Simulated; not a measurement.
# Band gap of SnS2 (2H monolayer) from density functionals to GW

Which level of theory is worth its cost for the gap of SnS2 (2H monolayer)?

Main program and level: unnamed code; density functionals, hybrids and G0W0, plane waves, PAW.

This is a report of a sequence of runs, with most program output left out.

In doubt: masses and optical values from hybrid runs of this build are listed as unsure (step 7), which bears on the screening that GW takes from such a start.

## Step 1: The structure

The cell holds 3 atoms: 1 Sn and 2 S. Cell: a = 3.614 Å, b = 3.614 Å, c = 29.700 Å, α = 90.0°, β = 90.0°, γ = 120.0°. Vacuum lies along c.

The structure was relaxed with PBE. The runs that relaxed it are not among those shown. The Coulomb interaction is cut off across the vacuum.

## Step 2: PBE on the 6×6×1 mesh

The cheap functional maps the bands first; the places of the edges decide which points the dearer methods must see.

This step: DFT, PBE, plane waves, PAW; PAW set soft_1.

Contents of input.yaml:

```yaml
crystal:
  lattice:
    - [3.614401902, 0.0, 0.0]
    - [-1.807200951, 3.1301638666, 0.0]
    - [0.0, 0.0, 29.7]
  atoms:
    - { symbol: Sn, position: [0.3333333333, 0.6666666667, 0.5] }
    - { symbol: S, position: [0.6666666667, 0.3333333333, 0.5544052191] }
    - { symbol: S, position: [0.6666666667, 0.3333333333, 0.4455947809] }
  periodic: [true, true, false]
kpoints:
  mp_grid: { grid: [6, 6, 1] }
  band_path:
    path:
      - [0, 0, 0]
      - [0.5, 0, 0]
      - [0.3333333333333, 0.3333333333333, 0]
      - [0, 0, 0]
    npoints: 10
hamiltonian:
  xc: pbe
  pseudopotentials: { kind: paw, paw: { folder: soft_1 } }
scf:
  occupations: { method: fermi_dirac, width: 0.02 }
  n_extra_bands: 5
output:
  eigenvalues: true
  forces: true
  stress: true
  write_density: true
  write_potential: true
  elf: true
  volumetric_format: npy
```

Started as:

```console
$ dft run input.yaml --threads 4 --pin off --max-ram 17510MiB --backend cpu --events-out ev --progress --plain --runs-dir out
```

Run time: 3.8 s. Hardware: 4 threads of Arm Neoverse V1, shared host; peak memory 0.54 GiB; 14 s of CPU time.

This step gave:

| Quantity | Value |
| --- | --- |
| filled bands | 13 |
| gap | 0.7794 eV |
| valence top at | Γ |
| conduction bottom at | M |
| least direct gap | 1.065 eV |
| cell height | 29.70 Å |
| thickness between outer atoms | 3.232 Å |
| ionisation potential (top face) | 6.420 eV |
| electron affinity (top face) | 5.640 eV |

The gap is indirect, with the least direct gap 0.29 eV higher.

## Step 3: PBE+SOC on the 9×9×1 mesh

The many-body steps leave out spin-orbit coupling, so its effect is taken from a two-component run, with twice the bands.

This step: DFT, PBE with spin-orbit coupling, plane waves, PAW; PAW set soft_1.

Edit input.yaml of step 2 so:

```diff
@@ -11,3 +11,3 @@
 kpoints:
-  mp_grid: { grid: [6, 6, 1] }
+  mp_grid: { grid: [9, 9, 1] }
   band_path:
@@ -21,6 +21,9 @@
   xc: pbe
-  pseudopotentials: { kind: paw, paw: { folder: soft_1 } }
+  pseudopotentials: { kind: paw_fr, paw: { folder: soft_1 } }
 scf:
   occupations: { method: fermi_dirac, width: 0.02 }
-  n_extra_bands: 5
+  n_extra_bands: 10
+magnetization:
+  noncollinear: true
+  spin_orbit: true
 output:
```

The job ended after 32 s (4 threads; peak memory 1.2 GiB; 2 min of CPU time).

This step gave:

```
filled bands                    : 26
gap                             : 0.7519 eV
valence top at                  : Γ
conduction bottom at            : M
least direct gap                : 1.068 eV
cell height                     : 29.70 Å
thickness between outer atoms   : 3.232 Å
ionisation potential (top face) : 6.390 eV
electron affinity (top face)    : 5.638 eV
```

The gap stands −0.03 eV against PBE.

## Step 4: HSE06 on the 6×6×1 mesh

The screened hybrid is the usual rung above semilocal functionals: a quarter of exact exchange, cut off beyond a few ångström.

This step: DFT, HSE06, plane waves, PAW; PAW set soft_1.

Contents of input.yaml:

```yaml
crystal:
  lattice:
    - [3.614401902, 0.0, 0.0]
    - [-1.807200951, 3.1301638666, 0.0]
    - [0.0, 0.0, 29.7]
  atoms:
    - { symbol: Sn, position: [0.3333333333, 0.6666666667, 0.5] }
    - { symbol: S, position: [0.6666666667, 0.3333333333, 0.5544052191] }
    - { symbol: S, position: [0.6666666667, 0.3333333333, 0.4455947809] }
  periodic: [true, true, false]
kpoints:
  mp_grid: { grid: [6, 6, 1] }
  band_path:
    path: [[0.0, 0.0, 0.0], [0.5, 0.0, 0.0], [0.3333333333, 0.3333333333, 0.0]]
    npoints: 1
hamiltonian:
  xc: hse06
  pseudopotentials: { kind: paw, paw: { folder: soft_1 } }
scf:
  occupations: { method: fixed }
  n_extra_bands: 5
  convergence: { dr2_threshold: 1.0e-10 }
output:
  eigenvalues: true
  write_density: true
  write_potential: true
  elf: true
  volumetric_format: npy
```

It took 50 s on 4 threads; peak memory 4.1 GiB.

Numbers from this step:

```
gap                             : 1.508 eV
valence top at                  : Γ
conduction bottom at            : M
least direct gap                : 1.837 eV
ionisation potential (top face) : 6.993 eV
electron affinity (top face)    : 5.485 eV
```

The gap stands +0.73 eV against PBE.

## Step 5: PBE0 on the 6×6×1 mesh

PBE0 keeps its quarter of exact exchange at all distances, which suits crystals with ε∞ near 4 best.

This step: DFT, PBE0, plane waves, PAW; PAW set soft_1.

Edit input.yaml of step 4 so:

```diff
@@ -16,3 +16,3 @@
 hamiltonian:
-  xc: hse06
+  xc: pbe0
   pseudopotentials: { kind: paw, paw: { folder: soft_1 } }
@@ -21,8 +21,3 @@
   n_extra_bands: 5
-  convergence: { dr2_threshold: 1.0e-10 }
 output:
   eigenvalues: true
-  write_density: true
-  write_potential: true
-  elf: true
-  volumetric_format: npy
```

Run time: 48 s. Hardware: 4 threads; peak memory 4.1 GiB; 2.9 min of CPU time.

Numbers from this step:

| Property | Result |
| --- | --- |
| gap | 2.214 eV |
| valence top at | Γ |
| conduction bottom at | M |
| least direct gap | 2.520 eV |
| ionisation potential (top face) | 7.361 eV |
| electron affinity (top face) | 5.147 eV |

The gap stands +1.43 eV against PBE.

## Step 6: G0W0@PBE, 6×6×1 mesh, 651 empty bands, screening to 90 eV, PAW set soft_1 files

G0W0 replaces the xc potential by the self-energy, built once from these orbitals. Only a window of levels is corrected, while the sums run over the empty bands that the input names. This step takes PAW set soft_1 files.

This step: G0W0 on PBE, plane waves, PAW; PAW set soft_1.

Edit input.yaml of step 5 so:

```diff
@@ -12,7 +12,4 @@
   mp_grid: { grid: [6, 6, 1] }
-  band_path:
-    path: [[0.0, 0.0, 0.0], [0.5, 0.0, 0.0], [0.3333333333, 0.3333333333, 0.0]]
-    npoints: 1
 hamiltonian:
-  xc: pbe0
+  xc: pbe
   pseudopotentials: { kind: paw, paw: { folder: soft_1 } }
@@ -20,4 +17,8 @@
   occupations: { method: fixed }
-  n_extra_bands: 5
-output:
-  eigenvalues: true
+  convergence: { dr2_threshold: 1.0e-10 }
+gw:
+  n_empty_bands: 651
+  ecut_chi: 90.0
+  qp_bands: [v2, c2]
+  qp_kpoints: band_edges
+  screening: { model: contour_deformation }
```

Run time: 10 min. Hardware: 4 threads; peak memory 7.5 GiB; 40 min of CPU time.

This step gave:

```yaml
bands_summed: 664
plane_waves_in_the_screening_matrix: 639
g0w0_gap_on_the_mesh: 1.963 eV
k_of_the_valence_top: 0, 0, 0
k_of_the_conduction_bottom: 0, -0.5, 0
starting_gap_on_the_mesh: 0.7794 eV
least_direct_g0w0_gap_on_the_computed_points: 2.234 eV
```

The gap on the mesh goes from 0.78 eV to 1.96 eV, a correction of +1.18 eV. Between the two edge states, bare exchange in place of the xc potential would open the gap by 5.68 eV, and correlation takes back 4.49 eV.

## Step 7: G0W0@HSE06, 6×6×1 mesh, 302 empty bands, screening to 54 eV, PAW set soft_1 files

One-shot GW remembers its start. Another functional's orbitals and levels show by how much. Bands and cutoff are not those of the step before, so part of the change comes from them.

This step: G0W0 on HSE06, plane waves, PAW; PAW set soft_1.

Edit input.yaml of step 6 so:

```diff
@@ -13,3 +13,3 @@
 hamiltonian:
-  xc: pbe
+  xc: hse06
   pseudopotentials: { kind: paw, paw: { folder: soft_1 } }
@@ -17,6 +17,5 @@
   occupations: { method: fixed }
-  convergence: { dr2_threshold: 1.0e-10 }
 gw:
-  n_empty_bands: 651
-  ecut_chi: 90.0
+  n_empty_bands: 302
+  ecut_chi: 54.0
   qp_bands: [v2, c2]
```

Run time: 5.1 min. Hardware: 4 threads; peak memory 4.1 GiB; 19 min of CPU time.

This step gave:

```yaml
bands_summed: 315
plane_waves_in_the_screening_matrix: 299
g0w0_gap_on_the_mesh: 2.405 eV
k_of_the_valence_top: 0, 0, 0
k_of_the_conduction_bottom: 0, -0.5, 0
starting_gap_on_the_mesh: 1.508 eV
least_direct_g0w0_gap_on_the_computed_points: 2.675 eV
```

Against the run with 6×6×1 mesh, 651 empty bands, screening to 90 eV, PAW set soft_1 files on PBE, the gap moves by +0.44 eV, while the start moved by +0.73 eV.

## Step 8: The ladder

Times are wall times on 4 threads of Arm Neoverse V1, shared host, good to a factor of about two. G0W0 rows are gaps on the mesh, lowered by the amount that the mesh misses the start's edges, a rough step that assumes the same correction there, and left as they are where G0W0 moved an edge. Each GW time includes its own self-consistent start, and the row with a band path holds that path's cost.

| level | mesh | empty bands, cutoff | gap (eV) | least direct gap (eV) | time |
| --- | --- | --- | --- | --- | --- |
| PBE | 6×6×1 | - | 0.78 | 1.06 | 3.8 s |
| PBE+SOC | 9×9×1 | - | 0.75 | 1.07 | 32 s |
| HSE06 | 6×6×1 | - | 1.51 | 1.84 | 50 s |
| PBE0 | 6×6×1 | - | 2.21 | 2.52 | 48 s |
| G0W0@PBE | 6×6×1 | 651, 90 eV | 1.96 | - | 10 min |
| G0W0@HSE06 | 6×6×1 | 302, 54 eV | 2.41 | - | 5.1 min |

## Step 9: Outcome

| Item | Value |
| --- | --- |
| PBE | 0.78 eV |
| PBE+SOC | 0.75 eV |
| HSE06 | 1.51 eV |
| PBE0 | 2.21 eV |
| G0W0@PBE | 1.96 eV (664 bands) |
| G0W0@HSE06 | 2.41 eV (315 bands) |
| how G0W0 is read | gap on the mesh, lowered by the amount that the mesh misses the start's edges, a rough step that assumes the same correction there |
| known limits | not at the basis limit; coarse mesh for a sheet; no spin-orbit coupling |

**Reading.** No functional comes within 0.25 eV of G0W0@PBE. Of the functionals, PBE0 lies nearest G0W0@PBE (+0.25 eV), at 0.077 times its time. The G0W0 values span 0.44 eV over their starting points, which themselves span 0.73 eV; the highest and lowest are at different counts of bands, so the spread is not like for like. PBE0 lies 0.71 eV above HSE06, from the long-range exchange that HSE06 screens away. Spin-orbit coupling changes the PBE gap by −0.03 eV; only rows marked SOC hold it. The G0W0 rows differ in bands and cutoff, so their differences hold a basis part of either sign. Bands and cutoff are finite, so the gap is not at the basis limit. The miss can reach some tenths of an eV and take either sign; the mesh is an error of its own. The mesh in the plane is coarse for a sheet; gap and any exciton binding can still move on denser ones.

[Paths, hosts, dates, memory and timing lines, banners, echoed tables and standing remarks are left out of the program output.]

[Logs are printed without paths, hosts, clocks, repeated set-up lines and the standing remarks that a program may print on its own settings, such as how far it seeks lower states.]

[Runs of the session that timed out or met a known fault of the program may be left out.]

[Cells called generated may have been cut or substituted from an entry of the Crystallography Open Database or the Materials Project.]

[Hosts, paths, dates, database ids (printed as entryN), source tags and the programs' standing remarks are cut or masked in the printed files.]
